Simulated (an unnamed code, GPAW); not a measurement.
# Work function of Si/Al(111) at several levels, part 2 of 3

Aim: the work function of both faces of Si/Al(111), and its spread over functionals and bases.

GPAW 26.7.0 and the unnamed code; unnamed-code plane waves; slab in vacuum with a dipole correction, relaxation; PAW set soft_1 (the session's first sound run).

So far, upper work function (eV): step 2 (relaxing the atoms) 4.78.

## (3) The slab's potential

With the geometry fixed, the planar mean of the potential gives the vacuum level on each side.

This step: GPAW, PAW setups; slab in vacuum (GPAW 26.7.0).

run.py reads:

```python
import json
import numpy as np
from ase import Atoms
from gpaw import GPAW, PW

slab = Atoms(
    ['Al', 'Al', 'Al', 'Al', 'Al', 'Al', 'Al', 'Al', 'Al', 'Al', 'Al', 'Al', 'Al', 'Al', 'Al', 'Al', 'Si', 'Si'],
    positions=[
        [-0.00000, 0.00000, 7.00000],
        [1.43189, 0.82670, 9.33827],
        [2.86378, 1.64745, 11.68422],
        [-0.00000, -0.06612, 13.97868],
        [1.43189, 2.48011, 7.00000],
        [2.86378, 3.30681, 9.33827],
        [4.29567, 4.12485, 11.61636],
        [1.43189, 2.53213, 14.00853],
        [2.86378, 0.00000, 7.00000],
        [4.29567, 0.82670, 9.33827],
        [5.72756, 1.64745, 11.68422],
        [2.86378, -0.06612, 13.97868],
        [4.29567, 2.48011, 7.00000],
        [5.72756, 3.30681, 9.33827],
        [7.15946, 4.12485, 11.61636],
        [4.29567, 2.53213, 14.00853],
        [1.43189, 0.90957, 15.93332],
        [4.29567, 0.90957, 15.93332]],
    cell=[[5.72756, 0.0, 0.0], [2.86378, 4.96022, 0.0], [0.0, 0.0, 22.80376]],
    pbc=[True, True, False])

slab.calc = GPAW(mode=PW(400), xc='PBE', kpts={'size': (7, 7, 1), 'gamma': True},
                 occupations={'name': 'fermi-dirac', 'width': 0.1}, nbands='200%',
                 convergence={'density': 1e-05}, maxiter=200,
                 poissonsolver={'dipolelayer': 'xy'},
                 symmetry={'tolerance': 1e-3}, txt='slab.txt')
result = {}
energy = slab.get_potential_energy()
fermi = slab.calc.get_fermi_level()
v = slab.calc.get_electrostatic_potential().mean((0, 1)) - fermi
n = slab.calc.get_pseudo_density().mean((0, 1))
L = slab.cell[2, 2]
z = np.arange(len(v)) * L / len(v)
low, high = slab.positions[:, 2].min(), slab.positions[:, 2].max()
below, above = np.interp([low - 4.8, high + 4.8], z, v)
slopes = [np.interp(x, z, np.gradient(v, z)) for x in (low - 4.8, high + 4.8)]
eps = np.array([[slab.calc.get_eigenvalues(k, s) for k in range(len(slab.calc.get_ibz_k_points()))]
                for s in range(slab.calc.get_number_of_spins())]) - fermi
top, bottom = eps[eps < 0].max(), eps[eps > 0].min()
dipole = slab.get_dipole_moment()[2]
print(f'energy {energy:.4f} eV, Fermi level {fermi:.4f} eV, dipole {dipole:.5f} e A')
print(f'potential 4.8 A off the faces, from the Fermi level: lower {below:.4f} eV, upper {above:.4f} eV')
print(f'slope of the potential there: lower {slopes[0]:.5f}, upper {slopes[1]:.5f} eV/A')
print(f'nearest levels on the mesh: {top:.4f} and {bottom:.4f} eV')
print('magnetic moment', round(slab.get_magnetic_moment(), 3))
result.update(energy=energy, fermi=fermi, dipole=dipole, below=below, above=above, slopes=slopes, edges=[top, bottom],
              z=z.tolist(), v=v.tolist(), n=n.tolist(), positions=slab.positions.tolist(),
              forces=slab.get_forces(apply_constraint=False).tolist(), moments=slab.get_magnetic_moments().tolist())
json.dump(result, open('result.json', 'w'))
```

On the command line:

```
$ OMP_NUM_THREADS=1 OPENBLAS_NUM_THREADS=1 python run.py
```

Output:

```text
energy -66.4003 eV, Fermi level 0.9316 eV, dipole -0.10964 e A
potential 4.8 A off the faces, from the Fermi level: lower 4.0789 eV, upper 4.7770 eV
slope of the potential there: lower -0.00102, upper 0.00025 eV/A
nearest levels on the mesh: -0.0082 and 0.0075 eV
magnetic moment 0.0
```

Numbers from this step:

```
dipole along the normal                    : -0.1096 e·Å
levels nearest the Fermi level on the mesh : -0.008230, 0.007502 eV from the Fermi level
upper work function                        : 4.777 eV
lower work function                        : 4.079 eV
```

Table of electrostatic potential energy of an electron (without an applied field's), less the Fermi level, planar mean by z:

```tsv
z (Å)	electrostatic potential energy of an electron (without an applied field's), less the Fermi level, planar mean (eV)
0.0	4.43
0.5	4.08
1.0	4.08
1.5	4.08
2.0	4.08
2.5	4.08
3.0	4.08
3.5	4.07
4.0	4.05
4.5	3.97
5.0	3.71
5.5	2.81
6.0	-0.0560
6.5	-7.66
7.0	-15.7
7.5	-7.73
8.0	-0.995
8.5	-2.28
9.0	-11.3
9.5	-14.7
10.0	-4.72
10.5	-0.677
11.0	-4.93
11.5	-14.8
12.0	-11.0
12.5	-2.14
13.0	-0.983
13.5	-7.87
14.0	-15.7
14.5	-7.55
15.0	-1.25
15.5	-3.42
16.0	-6.80
16.5	-0.845
17.0	3.11
17.5	4.33
18.0	4.66
18.5	4.75
19.0	4.77
19.5	4.78
20.0	4.78
20.5	4.78
21.0	4.78
21.5	4.78
22.0	4.78
22.5	4.71
```

The pseudo valence density, planar mean oscillates, so the rows of the table below give means over windows of 1 Å about each position, cut where the curve ends. Its maxima inside the range that stand out by 2 % of the span (Å: e/Å³): 6.5: 0.189, 7.6: 0.196, 8.9: 0.200, 9.9: 0.201, 11.2: 0.199, 12.2: 0.199, 13.5: 0.197, 14.6: 0.209, 16.3: 0.136. Its minima: 7.0: 0.145, 8.0: 0.177, 9.3: 0.142, 10.6: 0.182, 11.6: 0.142, 12.9: 0.176, 13.9: 0.145, 16.0: 0.128.

Table of pseudo valence density, planar mean by z; means over each step:

z (Å), pseudo valence density, planar mean (e/Å³) and a bar:
```
        2      0.000 
        3      0.000 
        4      0.001 
        5      0.016 ##
        6      0.109 #################
        7      0.171 ###########################
        8      0.184 #############################
        9      0.176 ###########################
       10      0.188 #############################
       11      0.186 #############################
       12      0.177 ############################
       13      0.184 #############################
       14      0.175 ###########################
       15      0.192 ##############################
       16      0.140 ######################
       17      0.064 ##########
       18      0.006 #
       19      0.000 
       20      0.000 
       21      0.000
```

Force by atom:

```tsv
atom	x (eV/Å)	y (eV/Å)	z (eV/Å)	size
Al1	0.000	-0.024	-0.058	0.063
Al2	0.000	0.004	0.121	0.121
Al3	0.000	-0.003	0.006	0.007
Al4	0.000	-0.001	-0.006	0.006
Al5	0.000	0.024	-0.060	0.064
Al6	0.000	-0.005	-0.024	0.024
Al7	0.000	0.001	0.000	0.001
Al8	0.000	0.002	-0.005	0.005
Al9	0.000	-0.024	-0.058	0.063
Al10	0.000	0.004	0.121	0.121
Al11	0.000	-0.003	0.006	0.007
Al12	0.000	-0.001	-0.006	0.006
Al13	0.000	0.024	-0.060	0.064
Al14	0.000	-0.005	-0.024	0.024
Al15	0.000	0.001	0.000	0.001
Al16	0.000	0.002	-0.005	0.005
Si17	0.000	0.002	0.026	0.026
Si18	0.000	0.002	0.026	0.026
```

The potential is flat to 0.001 eV/Å where it is read, so the vacuum is wide enough. The geometry is the other program's minimum; here the largest force on a free atom is 0.026 eV/Å.

## (4) Self-consistent run: xc = "revPBE"

The same geometry under revPBE, to see how far the functional moves the levels against the vacuum.

Changes to run.py since step 3:

```diff
@@ -29,3 +29,3 @@
 
-slab.calc = GPAW(mode=PW(400), xc='PBE', kpts={'size': (7, 7, 1), 'gamma': True},
+slab.calc = GPAW(mode=PW(400), xc='revPBE', kpts={'size': (7, 7, 1), 'gamma': True},
                  occupations={'name': 'fermi-dirac', 'width': 0.1}, nbands='200%',
```

Output:

```text
energy -62.6424 eV, Fermi level 1.0022 eV, dipole -0.11182 e A
potential 4.8 A off the faces, from the Fermi level: lower 4.0040 eV, upper 4.7159 eV
slope of the potential there: lower -0.00108, upper 0.00027 eV/A
nearest levels on the mesh: -0.0080 and 0.0000 eV
magnetic moment 0.0
```

This step gave:

```
dipole along the normal                    : -0.1118 e·Å
levels nearest the Fermi level on the mesh : -0.008039, 2.99e-5 eV from the Fermi level
upper work function                        : 4.716 eV
lower work function                        : 4.004 eV
```

The electrostatic potential energy of an electron (without an applied field's), less the Fermi level, planar mean by z:

z (Å), electrostatic potential energy of an electron (without an applied field's), less the Fermi level, planar mean (eV) and a bar from the least value:
```
      0.0        4.4 #############################
      0.5        4.0 #############################
      1.0        4.0 #############################
      1.5        4.0 #############################
      2.0        4.0 #############################
      2.5        4.0 #############################
      3.0        4.0 #############################
      3.5        4.0 #############################
      4.0        4.0 #############################
      4.5        3.9 #############################
      5.0        3.6 ############################
      5.5        2.8 ###########################
      6.0       -0.1 #######################
      6.5       -7.7 ############
      7.0      -15.8 
      7.5       -7.8 ############
      8.0       -1.1 ######################
      8.5       -2.3 ####################
      9.0      -11.4 #######
      9.5      -14.8 #
     10.0       -4.8 ################
     10.5       -0.7 ######################
     11.0       -5.0 ################
     11.5      -14.9 #
     12.0      -11.1 #######
     12.5       -2.2 ####################
     13.0       -1.0 ######################
     13.5       -8.0 ###########
     14.0      -15.8 
     14.5       -7.6 ############
     15.0       -1.3 #####################
     15.5       -3.5 ##################
     16.0       -6.9 #############
     16.5       -0.9 ######################
     17.0        3.1 ############################
     17.5        4.3 #############################
     18.0        4.6 ##############################
     18.5        4.7 ##############################
     19.0        4.7 ##############################
     19.5        4.7 ##############################
     20.0        4.7 ##############################
     20.5        4.7 ##############################
     21.0        4.7 ##############################
     21.5        4.7 ##############################
     22.0        4.7 ##############################
     22.5        4.6 ##############################
```

The pseudo valence density, planar mean oscillates, so the rows of the table below give means over windows of 1 Å about each position, cut where the curve ends. Its maxima inside the range that stand out by 2 % of the span (Å: e/Å³): 6.5: 0.189, 7.6: 0.196, 8.9: 0.200, 9.9: 0.201, 11.2: 0.198, 12.2: 0.199, 13.5: 0.197, 14.6: 0.209, 16.3: 0.136. Its minima: 7.0: 0.145, 8.0: 0.177, 9.3: 0.142, 10.6: 0.183, 11.6: 0.142, 12.9: 0.177, 13.9: 0.145, 16.0: 0.128.

The pseudo valence density, planar mean by z; means over each step:

z (Å), pseudo valence density, planar mean (e/Å³) and a bar:
```
        2      0.000 
        3      0.000 
        4      0.001 
        5      0.016 ##
        6      0.110 #################
        7      0.171 ###########################
        8      0.184 #############################
        9      0.176 ###########################
       10      0.188 #############################
       11      0.187 #############################
       12      0.177 ###########################
       13      0.184 #############################
       14      0.174 ###########################
       15      0.193 ##############################
       16      0.140 ######################
       17      0.064 ##########
       18      0.006 #
       19      0.000 
       20      0.000 
       21      0.000
```

Force by atom:

```tsv
atom	x (eV/Å)	y (eV/Å)	z (eV/Å)	size
Al1	0.000	-0.024	-0.107	0.110
Al2	0.000	0.005	0.120	0.120
Al3	0.000	-0.003	0.002	0.004
Al4	0.000	0.001	-0.004	0.005
Al5	0.000	0.024	-0.110	0.112
Al6	0.000	-0.006	-0.027	0.028
Al7	0.000	0.001	0.001	0.002
Al8	0.000	0.001	0.006	0.006
Al9	0.000	-0.024	-0.107	0.110
Al10	0.000	0.005	0.120	0.120
Al11	0.000	-0.003	0.002	0.004
Al12	0.000	0.001	-0.004	0.005
Al13	0.000	0.024	-0.110	0.112
Al14	0.000	-0.006	-0.027	0.028
Al15	0.000	0.001	0.001	0.002
Al16	0.000	0.001	0.006	0.006
Si17	0.000	0.001	0.119	0.119
Si18	0.000	0.001	0.119	0.119
```

The upper face's work function is 4.716 eV, against 4.777 eV in the first plane-wave PBE run at this geometry.

## (5) Self-consistent run: xc = "LDA"

The same geometry under LDA, to see how far the functional moves the levels against the vacuum.

Changes to run.py since step 4:

```diff
@@ -29,3 +29,3 @@
 
-slab.calc = GPAW(mode=PW(400), xc='revPBE', kpts={'size': (7, 7, 1), 'gamma': True},
+slab.calc = GPAW(mode=PW(400), xc='LDA', kpts={'size': (7, 7, 1), 'gamma': True},
                  occupations={'name': 'fermi-dirac', 'width': 0.1}, nbands='200%',
```

Output:

```text
energy -73.8177 eV, Fermi level 0.7577 eV, dipole -0.10694 e A
potential 4.8 A off the faces, from the Fermi level: lower 4.2469 eV, upper 4.9277 eV
slope of the potential there: lower -0.00095, upper 0.00023 eV/A
nearest levels on the mesh: -0.0062 and 0.0154 eV
magnetic moment 0.0
```

This step gave:

```
dipole along the normal                    : -0.1069 e·Å
levels nearest the Fermi level on the mesh : -0.006241, 0.01542 eV from the Fermi level
upper work function                        : 4.928 eV
lower work function                        : 4.247 eV
```

The upper face's work function is 4.928 eV, against 4.777 eV in the first plane-wave PBE run at this geometry.

## (6) Self-consistent run: xc = "RPBE"

The same geometry under RPBE, to see how far the functional moves the levels against the vacuum.

Changes to run.py since step 5:

```diff
@@ -29,3 +29,3 @@
 
-slab.calc = GPAW(mode=PW(400), xc='LDA', kpts={'size': (7, 7, 1), 'gamma': True},
+slab.calc = GPAW(mode=PW(400), xc='RPBE', kpts={'size': (7, 7, 1), 'gamma': True},
                  occupations={'name': 'fermi-dirac', 'width': 0.1}, nbands='200%',
```

Output:

```text
energy -62.0506 eV, Fermi level 1.0117 eV, dipole -0.11290 e A
potential 4.8 A off the faces, from the Fermi level: lower 4.0040 eV, upper 4.7229 eV
slope of the potential there: lower -0.00113, upper 0.00028 eV/A
nearest levels on the mesh: -0.0016 and 0.0134 eV
magnetic moment 0.0
```

Numbers from this step:

| Property | Result |
| --- | --- |
| dipole along the normal | -0.1129 e·Å |
| levels nearest the Fermi level on the mesh | -0.001601, 0.01341 eV from the Fermi level |
| upper work function | 4.723 eV |
| lower work function | 4.004 eV |

The upper face's work function is 4.723 eV, against 4.777 eV in the first plane-wave PBE run at this geometry.

## (7) Real-space grid: mode = "fd"

A real-space grid is a second complete basis, so it checks the plane-wave result.

Changes to run.py since step 6:

```diff
@@ -3,3 +3,3 @@
 from ase import Atoms
-from gpaw import GPAW, PW
+from gpaw import GPAW
 
@@ -29,3 +29,3 @@
 
-slab.calc = GPAW(mode=PW(400), xc='RPBE', kpts={'size': (7, 7, 1), 'gamma': True},
+slab.calc = GPAW(mode='fd', h=0.18, xc='PBE', kpts={'size': (7, 7, 1), 'gamma': True},
                  occupations={'name': 'fermi-dirac', 'width': 0.1}, nbands='200%',
```

Output:

```text
energy -66.4019 eV, Fermi level -4.4279 eV, dipole -0.10956 e A
potential 4.8 A off the faces, from the Fermi level: lower 4.0786 eV, upper 4.7767 eV
slope of the potential there: lower -0.00093, upper 0.00019 eV/A
nearest levels on the mesh: -0.0082 and 0.0075 eV
magnetic moment 0.0
```

Numbers from this step:

* dipole along the normal: -0.1096 e·Å
* levels nearest the Fermi level on the mesh: -0.008239, 0.007475 eV from the Fermi level
* upper work function: 4.777 eV
* lower work function: 4.079 eV

Electrostatic potential energy of an electron (without an applied field's), less the Fermi level, planar mean against z:

z (Å), electrostatic potential energy of an electron (without an applied field's), less the Fermi level, planar mean (eV) and a bar from the least value:
```
      0.0        4.4 #############################
      0.5        4.1 #############################
      1.0        4.1 #############################
      1.5        4.1 #############################
      2.0        4.1 #############################
      2.5        4.1 #############################
      3.0        4.1 #############################
      3.5        4.1 #############################
      4.0        4.0 #############################
      4.5        4.0 #############################
      5.0        3.7 ############################
      5.5        2.8 ###########################
      6.0       -0.1 #######################
      6.5       -7.6 ############
      7.0      -15.8 
      7.5       -7.7 ############
      8.0       -1.0 ######################
      8.5       -2.3 ####################
      9.0      -11.3 #######
      9.5      -14.7 ##
     10.0       -4.7 ################
     10.5       -0.6 ######################
     11.0       -4.9 ################
     11.5      -14.8 #
     12.0      -11.0 #######
     12.5       -2.1 ####################
     13.0       -1.0 ######################
     13.5       -7.9 ############
     14.0      -15.8 
     14.5       -7.5 ############
     15.0       -1.3 #####################
     15.5       -3.4 ##################
     16.0       -6.8 #############
     16.5       -0.8 ######################
     17.0        3.1 ############################
     17.5        4.3 #############################
     18.0        4.7 ##############################
     18.5        4.7 ##############################
     19.0        4.8 ##############################
     19.5        4.8 ##############################
     20.0        4.8 ##############################
     20.5        4.8 ##############################
     21.0        4.8 ##############################
     21.5        4.8 ##############################
     22.0        4.8 ##############################
     22.5        4.8 ##############################
```

The upper face's work function is 4.777 eV, against 4.777 eV in the first plane-wave PBE run at this geometry.

## (8) The ladder

The runs compared:

```tsv
no.	run	upper work function (eV)	lower work function (eV)
1	pw	4.777	4.079
2	revPBE	4.716	4.004
3	LDA	4.928	4.247
4	RPBE	4.723	4.004
5	fd	4.777	4.079
```

(Continued in part 3 of 3.)

[Logs are printed without paths, hosts, clocks, repeated set-up lines and the standing remarks that a program may print on its own settings, such as how far it seeks lower states.]

[Hosts, paths, dates, database ids (printed as entryN), source tags and the programs' standing remarks are cut or masked in the printed files.]
